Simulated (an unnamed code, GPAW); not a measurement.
# A K chain with a Se atom on top of one atom: transmission at several levels

Aim: T(E), conductance and thermopower of a K chain with a Se atom on top of one atom, and what cheaper settings cost in accuracy.

Main program and level: GPAW 26.7.0 and the unnamed code; unnamed-code plane waves; Landauer transmission by layers, zero bias, in the first sound run; inputs show where later runs differ.

### Step 1. The structure

The cell holds 12 atoms: 11 K and 1 Se. Its edges and angles: a = 9.000 Å, b = 9.000 Å, c = 45.100 Å, α = 90.0°, β = 90.0°, γ = 90.0°. Regions: left lead, 5 atoms (5 K); channel, 2 atoms (1 K and 1 Se); right lead, 5 atoms (5 K). Vacuum lies along a and b. The structure is stacked along c, and the current runs across the ab planes.

### Step 2. Plane-wave reference (LDA)

Plane waves give the reference curve, free of the bias of atom-centred orbitals.

Input file input.yaml:

```yaml
crystal:
  lattice:
    - [9.0, 0.0, 0.0]
    - [0.0, 9.0, 0.0]
    - [0.0, 0.0, 45.1]
  atoms:
    - { symbol: K, position: [0.5, 0.5, 0.0454545455] }
    - { symbol: K, position: [0.5, 0.5, 0.1363636364] }
    - { symbol: K, position: [0.5, 0.5, 0.2272727273] }
    - { symbol: K, position: [0.5, 0.5, 0.3181818182] }
    - { symbol: K, position: [0.5, 0.5, 0.4090909091] }
    - { symbol: K, position: [0.5, 0.5, 0.5] }
    - { symbol: Se, position: [0.827144444, 0.5, 0.5] }
    - { symbol: K, position: [0.5, 0.5, 0.5909090909] }
    - { symbol: K, position: [0.5, 0.5, 0.6818181818] }
    - { symbol: K, position: [0.5, 0.5, 0.7727272727] }
    - { symbol: K, position: [0.5, 0.5, 0.8636363636] }
    - { symbol: K, position: [0.5, 0.5, 0.9545454545] }
kpoints:
  mp_grid: { grid: [1, 1, 2] }
hamiltonian:
  xc: lda
scf:
  occupations: { method: fermi_dirac, width: 0.1 }
output:
  transmission:
    leads: [[0, 1]]
    e_range: [-2, 2]
    de: 0.05
    kmesh: [1, 1]
    reduced_basis: true
  write_potential: true
  write_density: true
  volumetric_format: npy
```

On the command line:

```bash
> dft run input.yaml --threads 2 --pin off --max-ram 4096MiB --backend cpu --events-out ev --progress --plain --runs-dir out
```

Numbers of over 12 decimals in the logs are rounded to 6 here.

Output:

```text
Engine: dft, aarch64-unknown-linux-gnu
Pseudopotentials: kind: paw
Pseudopotential: K, paw, valence charge 9, recommended cutoff 420 eV (normal), K.paw
Pseudopotential: Se, paw, valence charge 16, recommended cutoff 420 eV (normal), Se.paw
Functional definition: SPW92
  exchange = slater_x
  correlation = pw_c
Crystal: 12 atoms, lattice volume = 3653.100 Å³
Basis set: ecut = 420 eV, 71395 PW (Γ)
Bands: 70, of which v1, the nominal top of the filled ones, is band 58 counted from 1 (57 counted from 0)
Symmetry: 4 space group operations
Space group: Pmm2 (ITA 25), of the structure as read, at distance tolerance 1.5e-4 Å
k-points: 2
Non-local potential: K, projectors of the file, l = 0: 3, l = 1: 2, l = 2: 2
Non-local potential: Se, projectors of the file, l = 0: 2, l = 1: 2, l = 2: 3, l = 3: 1
PAW form: soft (Blöchl's): semilocal exchange-correlation on the pseudo side does not see the compensation charge
PAW frozen core: K, regenerated for the run's functional, and the local potential with it (the file was generated under x = pbe(κ = 0.804, μ = 0.219515), c = pbe(β = 0.066725))
PAW frozen core: Se, regenerated for the run's functional, and the local potential with it (the file was generated under x = pbe(κ = 0.804, μ = 0.219515), c = pbe(β = 0.066725))
PAW one-centre angular grid: K, 110 points (default); XC on 64 Gauss nodes
PAW one-centre angular grid: Se, 590 points (default); XC on 64 Gauss nodes
Initial density: superposition of atomic densities (neutral atoms: chi_scale 0, normalization atom), corrected by the library's trained network
Initial wavefunctions: pseudopotential atomic-orbital guess
Functional: x = slater, c = lda
SCF iter   1: F=—  HF=-21836.836529 eV  |F-HF|=—  |Δ(HF+E_count)|=         —  Δρ=4.37e-3  dr2=2.02e1  ethr=1.77e-3  ⟨swp⟩=14.5  Hψ=750  notcnv=0  defer=2
preconditioner: auto → LDOS  [metal: Δε(μ)=0.039 eV  Ē_g=1.554 eV  σ=0.100 eV  W_gap=0.10  n_scr=202 (ndim 8)  ℏωp=2.4 eV  f_vac=0.599  D(μ)=16.95/eV (n_scr^D=48)  β→1.0]
SCF iter   2: F=—  HF=-21836.353380 eV  |F-HF|=—  |Δ(HF+E_count)|=   4.83e-1  Δρ=1.37e-3  dr2=1.79e-1  ethr=1.77e-3  ⟨swp⟩=4.5  Hψ=238  notcnv=0  defer=4
SCF iter   3: F=—  HF=-21836.348898 eV  |F-HF|=—  |Δ(HF+E_count)|=   4.48e-3  Δρ=1.20e-3  dr2=6.48e-2  ethr=1.55e-4  ⟨swp⟩=2.5  Hψ=248  notcnv=0
SCF iter   4: F=—  HF=-21836.334176 eV  |F-HF|=—  |Δ(HF+E_count)|=   1.47e-2  Δρ=2.43e-4  dr2=8.48e-3  ethr=5.63e-5  ⟨swp⟩=2.0  Hψ=235  notcnv=0
SCF iter   5: F=—  HF=-21836.333693 eV  |F-HF|=—  |Δ(HF+E_count)|=   4.83e-4  Δρ=5.68e-5  dr2=2.91e-4  ethr=7.37e-6  ⟨swp⟩=3.0  Hψ=159  notcnv=0
SCF iter   6: F=—  HF=-21836.333694 eV  |F-HF|=—  |Δ(HF+E_count)|=   1.03e-6  Δρ=2.66e-5  dr2=1.30e-4  ethr=2.53e-7  ⟨swp⟩=2.5  Hψ=266  notcnv=0
SCF iter   7: F=—  HF=-21836.333687 eV  |F-HF|=—  |Δ(HF+E_count)|=   6.50e-6  Δρ=9.35e-6  dr2=1.32e-5  ethr=1.13e-7  ⟨swp⟩=2.0  Hψ=254  notcnv=0
SCF iter   8: F=—  HF=-21836.334093 eV  |F-HF|=—  |Δ(HF+E_count)|=   4.06e-4  Δρ=2.69e-6  dr2=9.06e-7  ethr=1.14e-8  ⟨swp⟩=2.0  Hψ=262  notcnv=0
SCF iter   9: F=-21836.334093 eV  HF=-21836.334093 eV  |F-HF|=9.24e-9  |Δ(HF+E_count)|=   3.69e-8  Δρ=7.78e-7  dr2=6.16e-8  ethr=8.70e-11  ⟨swp⟩=59.5  Hψ=813  notcnv=0
SCF 1 converged in 9 iterations: F = -21836.334093 eV  dr2 = 6.16e-8
  greatest PAW one-centre occupation: 1.000 electrons in one spin orbital (limit 2), on the Se atom at site 6 (counted from 0), in its partial waves of l = 2
transmission: 7 of 63 steps passed
transmission: 13 of 63 steps passed
[...]
transmission: 63 of 63 steps passed
WARN: The input density's exchange-correlation potential varies sharply where the density is thin. Do not read a vacuum level from v_tot or v_xc, or from such a field of the output density. On a cell that repeats whose density bears no net charge and no dipole along the vacuum's axis use v_es (v_loc + v_h of the components); under efield.dipole_correction with no amplitude use v_es + v_field, which holds any external [...]
SCF converged after 9 iterations
Free energy (F): -21836.334093 eV
Harris-Foulkes:  -21836.334093 eV  (|F-HF|=9.24e-9)
Internal energy: -21835.912536 eV  (E = F + TS)
E sigma→0 (E₀):  -21836.123314 eV
Entropy (-TS):   -0.421557 eV (-35.130 meV/atom)
Fermi energy:    -1.800796 eV
--- Per-component energies (eV) ---
  E_band       = -2454.436969
  E_kinetic    = 2879.446873
  E_local      = -19143.745690  (includes V_loc(G=0)·N_el)
  E_nonlocal   = -414.392201
  E_hartree    = 8104.751407
  E_xc         = -1539.097168
  E_vxc        = -1861.802970  (∫ρ·V_xc dr)
  E_paw        = -9997.207440  (= ΣΔE_a)
  E_vpaw       = -123.457789  (= ΣTr[D̂ρ^β])
  E_aug_tail   = -0.000638  (compensation charges beyond the density's cutoff)
  E_ewald      = -1730.717539
  E_core_change = 5.049862  (= ΣΔE_core)
  E_smearing   = -0.421557  (= −TS)
  E_closure    = -0.000000  (closes the sum)
  Σ components = -21836.334093   (vs F -21836.334093, Δ=0.00e0)
--- Band table (eV) ---
  k-point 0: bands = [... 54 lower, -2.1988, -2.0051, -1.9848, -1.8799, -1.5749, -1.4286, -0.9814, -0.9047, ... 8 higher]
  k-point 1: bands = [... 54 lower, -2.1337, -2.0611, -1.9848, -1.8122, -1.6690, -1.2932, -1.1743, -0.6451, ... 8 higher]
--- Transmission ---
  basis      : 717 plane waves across, 63 finite elements along
  points     : 1, standing for a mesh of 1 x 1
  energies   : 81 from -2.000000 to 2.000000 eV about the Fermi level, 0.050000 eV apart; the leads are filled to 0.000000 eV, and channels, transmission and decay are at 0.000000 eV
  crystal 0  : K1, at the sites [0, 1], period 4.1000 Å, over 41.00 Å; its Hamiltonian steps by up to 11.1 meV
    offset         : up to 0.0000 Å between an atom of the period and one for which it stands
    channels       : 1.000000e0 a spin
    conductance    : none, the energies end too early or step too widely for 300 K: set another output.transmission.e_range or a lower de, or, where they end at an eighth of basis.ecutwfc, a higher one
  junction   : crystal 0 to crystal 0, 0.00 to 41.00 Å
    transmission   : 2.608063e-1 a spin
    conductance    : none, the energies end too early or step too widely for 300 K: set another output.transmission.e_range or a lower de, or, where they end at an eighth of basis.ecutwfc, a higher one
```

Elapsed: 35 min, on 2 threads of Arm Neoverse V2, shared host; peak memory 3.1 GiB.

Numbers from this step:

* free energy: -21836.3341 eV
* smearing term TS: 0.4216 eV
* symmetry operations: 4
* lead level: 0 eV from the Fermi level
* transmission at the Fermi level (one spin): 0.2608
* open channels of the lead at the Fermi level (one spin): 1
* step of the potential along the lead: 11.1 meV
* offset of the lead: 0 Å

One spin. Table of transmission, zone mean by energy, zero at the Fermi level:

| energy (eV) | transmission, zone mean |
| --- | --- |
| -2.000 | 0 |
| -1.800 | 0 |
| -1.600 | 0 |
| -1.400 | 0 |
| -1.200 | 0 |
| -1.000 | 0 |
| -0.800 | 0 |
| -0.600 | 0.0694 |
| -0.550 | 0.798 |
| -0.400 | 0.964 |
| -0.200 | 0.237 |
| 0.000 | 0.261 |
| 0.200 | 0.337 |
| 0.400 | 0.465 |
| 0.600 | 0.645 |
| 0.800 | 0.809 |
| 1.000 | 0.923 |
| 1.200 | 0.987 |
| 1.300 | 0.999 |
| 1.400 | 0.992 |
| 1.600 | 0.430 |
| 1.800 | 0.00105 |
| 2.000 | 0.796 |

One spin. Open channels, zone mean against energy, zero at the Fermi level:

```
energy (eV)  open channels, zone mean
      -2.00                         0
      -1.85                         0
      -1.70                         0
      -1.60                         0
      -1.45                         0
      -1.30                         0
      -1.15                         0
      -1.05                         0
      -0.90                         0
      -0.75                         0
      -0.60                         1
      -0.50                         1
      -0.35                         1
      -0.20                         1
      -0.05                         1
       0.00                         1
       0.05                         1
       0.20                         1
       0.35                         1
       0.50                         1
       0.60                         1
       0.75                         1
       0.90                         1
       1.05                         1
       1.15                         1
       1.30                         1
       1.45                         1
       1.60                         1
       1.70                         2
       1.85                         3
       2.00                         4
```

Crystal 0, spin -, k parallel (0, 0); distinct values, listed up to 1.5 1/Å. Table of Im kz of the slowest decaying states by energy, zero at the Fermi level:

| energy (eV) | decay 1 (Å⁻¹) | decay 2 (Å⁻¹) | decay 3 (Å⁻¹) | decay 4 (Å⁻¹) |
| --- | --- | --- | --- | --- |
| -2.00 | 0.505 | 0.899 | 1.05 | 1.07 |
| -1.85 | 0.478 | 0.881 | 1.03 | 1.05 |
| -1.70 | 0.449 | 0.862 | 1.01 | 1.03 |
| -1.50 | 0.406 | 0.837 | 0.988 | 0.999 |
| -1.35 | 0.369 | 0.818 | 0.968 | 0.977 |
| -1.20 | 0.327 | 0.798 | 0.947 | 0.955 |
| -1.05 | 0.277 | 0.778 | 0.926 | 0.931 |
| -0.90 | 0.215 | 0.758 | 0.904 | 0.907 |
| -0.70 | 0.0679 | 0.730 | 0.874 | 0.874 |
| -0.55 | 0.709 | 0.848 | 0.851 | 0.999 |
| -0.40 | 0.687 | 0.821 | 0.827 | 0.979 |
| -0.25 | 0.664 | 0.793 | 0.803 | 0.958 |
| -0.10 | 0.641 | 0.764 | 0.777 | 0.936 |
| 0.00 | 0.625 | 0.744 | 0.760 | 0.921 |
| 0.10 | 0.609 | 0.723 | 0.742 | 0.906 |
| 0.25 | 0.583 | 0.689 | 0.715 | 0.883 |
| 0.40 | 0.557 | 0.654 | 0.686 | 0.860 |
| 0.55 | 0.529 | 0.617 | 0.656 | 0.835 |
| 0.70 | 0.499 | 0.576 | 0.624 | 0.810 |
| 0.90 | 0.457 | 0.516 | 0.580 | 0.775 |
| 1.05 | 0.422 | 0.464 | 0.544 | 0.748 |
| 1.20 | 0.383 | 0.405 | 0.505 | 0.719 |
| 1.35 | 0.333 | 0.340 | 0.463 | 0.690 |
| 1.50 | 0.236 | 0.290 | 0.417 | 0.658 |
| 1.70 | 0.0185 | 0.204 | 0.345 | 0.614 |
| 1.85 | 0.0949 | 0.280 | 0.578 | 0.683 |
| 2.00 | 0.192 | 0.539 | 0.656 | 0.738 |

Crystal 0, spin -, k parallel (0, 0). Re kz of states that move upwards against energy, zero at the Fermi level:

```
energy (eV)  channel 1 (Å⁻¹)  channel 2 (Å⁻¹)  channel 3 (Å⁻¹)  channel 4 (Å⁻¹)
      -2.00                -                -                -                -
      -1.85                -                -                -                -
      -1.70                -                -                -                -
      -1.50                -                -                -                -
      -1.35                -                -                -                -
      -1.20                -                -                -                -
      -1.05                -                -                -                -
      -0.90                -                -                -                -
      -0.70                -                -                -                -
      -0.55            0.165                -                -                -
      -0.40            0.245                -                -                -
      -0.25            0.305                -                -                -
      -0.10            0.356                -                -                -
       0.00            0.387                -                -                -
       0.10            0.416                -                -                -
       0.25            0.456                -                -                -
       0.40            0.494                -                -                -
       0.55            0.530                -                -                -
       0.70            0.564                -                -                -
       0.90            0.607                -                -                -
       1.05            0.638                -                -                -
       1.20            0.668                -                -                -
       1.35            0.699                -                -                -
       1.50            0.729                -                -                -
       1.70            0.147            0.147                -                -
       1.85           -0.752            0.289            0.289                -
       2.00           -0.718            0.156            0.388            0.388
```

The electrostatic potential energy of an electron (with the applied field's), less the Fermi level, planar mean oscillates, so the rows of the table below give means over windows of 4.09 Å about each position, cut where the curve ends. Its maxima inside the range that stand out by 2 % of the span (Å: eV): 4.1: 2.64, 8.2: 2.65, 12.4: 2.63, 16.3: 2.74, 21.0: 3.40, 24.1: 3.40, 28.8: 2.74, 32.7: 2.63, 36.9: 2.65, 41.0: 2.64. Its minima: 2.1: 0.871, 6.2: 0.875, 10.3: 0.853, 14.4: 0.926, 18.5: 1.01, 22.6: 1.14, 26.6: 1.01, 30.7: 0.926, 34.8: 0.853, 38.9: 0.875, 43.0: 0.871.

Electrostatic potential energy of an electron (with the applied field's), less the Fermi level, planar mean against z; means over each step:

```csv
z (Å),"electrostatic potential energy of an electron (with the applied field's), less the Fermi level, planar mean (eV)"
2.04,1.99
6.13,2.00
10.22,1.98
14.31,2.05
18.41,2.20
22.49,2.62
26.59,2.22
30.67,2.05
34.77,1.98
38.86,2.00
42.95,1.98
```

The valence density, planar mean oscillates, so the rows of the table below give means over windows of 4.09 Å about each position, cut where the curve ends. Its maxima inside the range that stand out by 2 % of the span (Å: e/Å³): 2.1: 0.0873, 6.2: 0.0876, 10.3: 0.0877, 14.4: 0.0879, 18.5: 0.0874, 22.6: 0.331, 26.6: 0.0874, 30.7: 0.0879, 34.8: 0.0877, 38.9: 0.0876, 43.0: 0.0873. Its minima: 4.1: 0.00381, 8.2: 0.00389, 12.3: 0.00372, 16.5: 0.00394, 20.2: 0.00294, 24.9: 0.00294, 28.6: 0.00394, 32.8: 0.00372, 36.9: 0.00389, 41.0: 0.00381.

Valence density, planar mean against z; means over each step:

```
z (Å)  valence density, planar mean (e/Å³)
 2.04                               0.0272
 6.13                               0.0272
10.22                               0.0271
14.31                               0.0272
18.41                               0.0266
22.49                               0.0766
26.59                               0.0266
30.67                               0.0272
34.77                               0.0271
38.86                               0.0272
42.95                               0.0273
```

T at the Fermi level is 0.261 of 1 open channels a spin.

(Continued in part 2 of 3.)

[Logs are printed without paths, hosts, clocks, repeated set-up lines and the standing remarks that a program may print on its own settings, such as how far it seeks lower states.]

[Hosts, paths, dates, database ids (printed as entryN), source tags and the programs' standing remarks are cut or masked in the printed files.]
